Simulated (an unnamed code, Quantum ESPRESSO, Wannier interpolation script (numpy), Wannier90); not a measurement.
# Spin Hall response of 1T NbTe2 monolayer, part 2 of 3

Aim: the intrinsic spin Hall conductivity of 1T NbTe2 monolayer and its change with filling.

Quantum ESPRESSO and Wannier90; PBE, plane waves, spinors with spin–orbit coupling; Wannier interpolation.

So far. Step 4 (The state with spin–orbit coupling): The run, held to time reversal, converged; its Fermi energy lies at 2.45 eV on this program's zero.

## Step 8: Wannier90

Level of this step: PBE plane-wave DFT on spinors with spin-orbit coupling, PseudoDojo norm-conserving fully relativistic potentials; Wannier functions (Wannier90).

The subspace is chosen for smoothness across the zone with the frozen states kept; with no localisation steps the functions are the projections of the trial orbitals on that subspace.

Contents of w.win:

```
num_wann = 28
num_bands = 94
exclude_bands = 1-28
dis_win_max = 20.59
dis_froz_max = 5.45
dis_num_iter = 100
dis_conv_tol = 1e-7
dis_mix_ratio = 0.8
num_iter = 0
conv_tol = 1e-6
conv_window = 4
num_print_cycles = 50
guiding_centres = true
spinors = true
spn_formatted = true
write_u_matrices = true
begin projections
f=0.000000,0.000000,0.500000:s;d
f=0.333333,0.666667,0.613038:s;p
f=0.666667,0.333333,0.386962:s;p
end projections
begin unit_cell_cart
ang
 3.65500004 -0.00000000 0.00000000
 -1.82750002 3.16532288 0.00000000
 0.00000000 0.00000000 16.49000000
end unit_cell_cart
begin atoms_frac
Nb 0.00000000 0.00000000 0.50000000
Te 0.33333333 0.66666667 0.61303817
Te 0.66666667 0.33333333 0.38696183
end atoms_frac
mp_grid = 4 4 1
begin kpoints
 0.0000000000 0.0000000000 0.0000000000
 0.0000000000 0.2500000000 0.0000000000
 0.0000000000 0.5000000000 0.0000000000
 ... (the rest of the uniform mesh)
end kpoints
```

On the command line:

```bash
OMP_NUM_THREADS=1 mpirun -n 4 wannier90.x w > wannier90.out
```

What it wrote:

```text
[excerpt: banners, tables of k-points and intermediate centres left out]
                                    SYSTEM
                                    ------
                              Lattice Vectors (Ang)
                    a_1     3.655000  -0.000000   0.000000
                    a_2    -1.827500   3.165323   0.000000
                    a_3     0.000000   0.000000  16.490000
                   Unit Cell Volume:     190.77702  (Ang^3)
                        Reciprocal-Space Vectors (Ang^-1)
                    b_1     1.719066   0.992503  -0.000000
                    b_2     0.000000   1.985006  -0.000000
                    b_3    -0.000000  -0.000000   0.381030
 *----------------------------------------------------------------------------*
 |   Site       Fractional Coordinate          Cartesian Coordinate (Ang)     |
 +----------------------------------------------------------------------------+
 | nb   1   0.00000   0.00000   0.50000   |    0.00000   0.00000   8.24500    |
 | te   1   0.33333   0.66667   0.61304   |   -0.00000   2.11022  10.10900    |
 | te   2   0.66667   0.33333   0.38696   |    1.82750   1.05511   6.38100    |
 *----------------------------------------------------------------------------*
                                ------------
                                K-POINT GRID
                                ------------
             Grid size =  4 x  4 x  1      Total points =   16
 *---------------------------------- MAIN ------------------------------------*
 |  Number of Wannier Functions               :                28             |
 |  Number of Objective Wannier Functions     :                28             |
[... cut ...]
 | Iter  Delta Spread     RMS Gradient      Spread (Ang^2)            |<-- CONV
 +--------------------------------------------------------------------+<-- CONV
 Initial State
      0     0.564E+02     0.0000000000       56.4428006343             <-- CONV
 Final State
  WF centre and spread    1  (  0.000001,  0.000012,  8.245006 )     2.87302062
  WF centre and spread    2  ( -0.000007,  0.000002,  8.244996 )     2.87302062
  WF centre and spread    3  ( -0.000000, -0.000000,  8.245000 )     1.77682100
  WF centre and spread    4  (  0.000000, -0.000000,  8.245000 )     1.77682100
  WF centre and spread    5  (  0.000000,  0.000000,  8.245000 )     1.72058382
  WF centre and spread    6  ( -0.000000, -0.000000,  8.245000 )     1.72058382
  WF centre and spread    7  (  0.000000,  0.000000,  8.245000 )     1.72058095
  WF centre and spread    8  ( -0.000000,  0.000000,  8.245000 )     1.72058095
  WF centre and spread    9  (  0.000000,  0.000000,  8.245000 )     1.67667155
  WF centre and spread   10  ( -0.000000, -0.000000,  8.245000 )     1.67667155
  WF centre and spread   11  (  0.000000,  0.000000,  8.245000 )     1.67667089
  WF centre and spread   12  ( -0.000000,  0.000000,  8.245000 )     1.67667089
  WF centre and spread   13  ( -0.000017,  2.110225, 10.090332 )     1.47009638
  WF centre and spread   14  ( -0.000017,  2.110225, 10.090332 )     1.47009746
  WF centre and spread   15  ( -0.000000,  2.110216, 10.177086 )     2.53178596
  WF centre and spread   16  ( -0.000001,  2.110216, 10.177085 )     2.53178965
  WF centre and spread   17  (  0.000018,  2.097208, 10.118906 )     2.19329777
  WF centre and spread   18  (  0.000017,  2.097208, 10.118906 )     2.19329913
  WF centre and spread   19  ( -0.000000,  2.123964, 10.118904 )     2.19334015
  WF centre and spread   20  ( -0.000000,  2.123963, 10.118903 )     2.19334348
  WF centre and spread   21  (  1.827517,  1.055098,  6.399668 )     1.47009764
  WF centre and spread   22  (  1.827517,  1.055098,  6.399668 )     1.47009656
  WF centre and spread   23  (  1.827501,  1.055108,  6.312915 )     2.53179023
  WF centre and spread   24  (  1.827500,  1.055108,  6.312914 )     2.53178654
  WF centre and spread   25  (  1.827482,  1.068115,  6.371094 )     2.19329795
  WF centre and spread   26  (  1.827482,  1.068115,  6.371093 )     2.19329658
  WF centre and spread   27  (  1.827500,  1.041361,  6.371098 )     2.19334541
  WF centre and spread   28  (  1.827500,  1.041360,  6.371097 )     2.19334208
  Sum of centres and spreads ( 14.619992, 25.322603,230.860003 )    56.44280060
         Spreads (Ang^2)       Omega I      =    42.716300313
        ================       Omega D      =     0.134397258
                               Omega OD     =    13.592103063
    Final Spread (Ang^2)       Omega Total  =    56.442800634
 Writing checkpoint file w.chk... done
 *---------------------------------------------------------------------------*
 |                               PLOTTING                                    |
 *---------------------------------------------------------------------------*
 All done: wannier90 exiting
```

Read from the output:

| Property | Result |
| --- | --- |
| gauge-invariant spread | 42.72 Å² |
| diagonal spread | 0.1344 Å² |
| off-diagonal spread | 13.59 Å² |
| total spread | 56.44 Å² |

## Step 9: Check of the interpolation

Before any sum the model is held against the path.

Contents of w.win:

```
(the same file with)
geninterp = true
```

On the command line:

```bash
OMP_NUM_THREADS=1 postw90.x w > geninterp.out
```

What it wrote:

```text
[excerpt: banners, tables of k-points and intermediate centres left out]
                                    SYSTEM
                                    ------
                              Lattice Vectors (Ang)
                    a_1     3.655000  -0.000000   0.000000
                    a_2    -1.827500   3.165323   0.000000
                    a_3     0.000000   0.000000  16.490000
                   Unit Cell Volume:     190.77702  (Ang^3)
                        Reciprocal-Space Vectors (Ang^-1)
                    b_1     1.719066   0.992503  -0.000000
                    b_2     0.000000   1.985006  -0.000000
                    b_3    -0.000000  -0.000000   0.381030
 *----------------------------------------------------------------------------*
 |   Site       Fractional Coordinate          Cartesian Coordinate (Ang)     |
 +----------------------------------------------------------------------------+
 | nb   1   0.00000   0.00000   0.50000   |    0.00000   0.00000   8.24500    |
 | te   1   0.33333   0.66667   0.61304   |   -0.00000   2.11022  10.10900    |
 | te   2   0.66667   0.33333   0.38696   |    1.82750   1.05511   6.38100    |
 *----------------------------------------------------------------------------*
 *-------------------------------- POSTW90 -----------------------------------*
 |  Number of Wannier Functions               :                28             |
 |  Number of electrons per state             :                 1             |
 |  Scissor shift applied to conduction bands :             0.000             |
 |  Number of valence bands                   :       not defined             |
 |  Fermi energy (eV)                         :             0.000             |
 |  Output verbosity (1=low, 5=high)          :                 1             |
[... cut ...]
 *----------------------------------------------------------------------------*
 *----------------------------------------------------------------------------*
 *------------------------Generic Band Interpolation--------------------------*
 |  Compute Properties at given k-points      :                 T             |
 |  Calculate band gradients                  :                 F             |
 |  Write data into a single file             :                 T             |
 *----------------------------------------------------------------------------*
 *---------------------------------- K-MESH ----------------------------------*
 +----------------------------------------------------------------------------+
 |                    Distance to Nearest-Neighbour Shells                    |
 |                    ------------------------------------                    |
 |          Shell             Distance (Ang^-1)          Multiplicity         |
 |          -----             -----------------          ------------         |
 +----------------------------------------------------------------------------+
 | The b-vectors are chosen automatically                                     |
 | The following shells are used:                       1,  2                 |
 +----------------------------------------------------------------------------+
 |                        Shell   # Nearest-Neighbours                        |
 |                        -----   --------------------                        |
 |                          1               2                                 |
 |                          2               6                                 |
 +----------------------------------------------------------------------------+
 | Completeness relation is fully satisfied [Eq. (B1), PRB 56, 12847 (1997)]  |
 +----------------------------------------------------------------------------+
 |                  b_k Vectors (Ang^-1) and Weights (Ang^2)                  |
 |                  ----------------------------------------                  |
 |            No.         b_k(x)      b_k(y)      b_k(z)        w_b           |
 |            ---        --------------------------------     --------        |
 +----------------------------------------------------------------------------+
 |                           b_k Directions (Ang^-1)                          |
 |                           -----------------------                          |
 |            No.           x           y           z                         |
 |            ---        --------------------------------                     |
 +----------------------------------------------------------------------------+
 Reading restart information from file w.chk :
 written on   at 20:37:13 ... done
 *---------------------------------------------------------------------------*
 |                      Generic Band Interpolation routines                  |
 *---------------------------------------------------------------------------*
 |                                All done.                                  |
 *---------------------------------------------------------------------------*
 *===========================================================================*
 *===========================================================================*
 All done: postw90 exiting
```

Wannier model against the run's bands. Electronic bands along the path, in eV, zero at the Fermi level; # counts the bands kept:

| point | #11 | #12 | #13 | #14 | #15 | #16 | #17 | #18 |
| --- | --- | --- | --- | --- | --- | --- | --- | --- |
| Γ | 0.10 | 0.10 | 0.10 | 0.10 | 0.75 | 0.75 | 1.49 | 1.49 |
| halfway | -0.68 | -0.68 | -0.53 | -0.53 | 1.07 | 1.07 | 1.54 | 1.54 |
| M | -1.03 | -1.03 | -0.55 | -0.55 | 1.53 | 1.53 | 1.96 | 1.96 |
| halfway | -2.00 | -1.99 | 0.10 | 0.10 | 1.46 | 1.46 | 1.82 | 1.83 |
| K | -2.53 | -2.52 | 0.90 | 0.90 | 1.05 | 1.06 | 1.35 | 1.37 |
| halfway | -1.17 | -1.16 | 0.10 | 0.11 | 0.70 | 0.71 | 1.60 | 1.60 |
| Γ | 0.10 | 0.10 | 0.10 | 0.10 | 0.75 | 0.75 | 1.49 | 1.49 |

The same for DFT:

```
point    #11    #12    #13    #14   #15   #16   #17   #18
    Γ   0.10   0.10   0.10   0.10  0.75  0.75  1.49  1.49
    M  -1.03  -1.03  -0.55  -0.55  1.53  1.53  1.96  1.96
    K  -2.56  -2.56   0.92   0.92  1.05  1.05  1.34  1.34
    Γ   0.10   0.10   0.10   0.10  0.75  0.75  1.49  1.49
```

Numbers from this step:

```yaml
miss_along_the_path_near_the_fermi_energy_r_m_s: 0.0234 eV
miss_along_the_path_near_the_fermi_energy_largest: 0.0751 eV
```

(Continued in part 3 of 3.)

[Logs and program files are shortened in this print: banners, set-up blocks, solver, clock and traceback lines can be left out without a mark of their own.]

[Logs are printed without paths, hosts, clocks, repeated set-up lines and the standing remarks that a program may print on its own settings, such as how far it seeks lower states.]

[Hosts, paths, dates, database ids (printed as entryN), source tags and the programs' standing remarks are cut or masked in the printed files.]

[Where a cell is said to come from a database of computed structures, the database is the Materials Project.]

[Lattice constants of own cells that a recipe calls measured were typed without a cited source.]

[This study's Quantum ESPRESSO runs used version 7.5.]
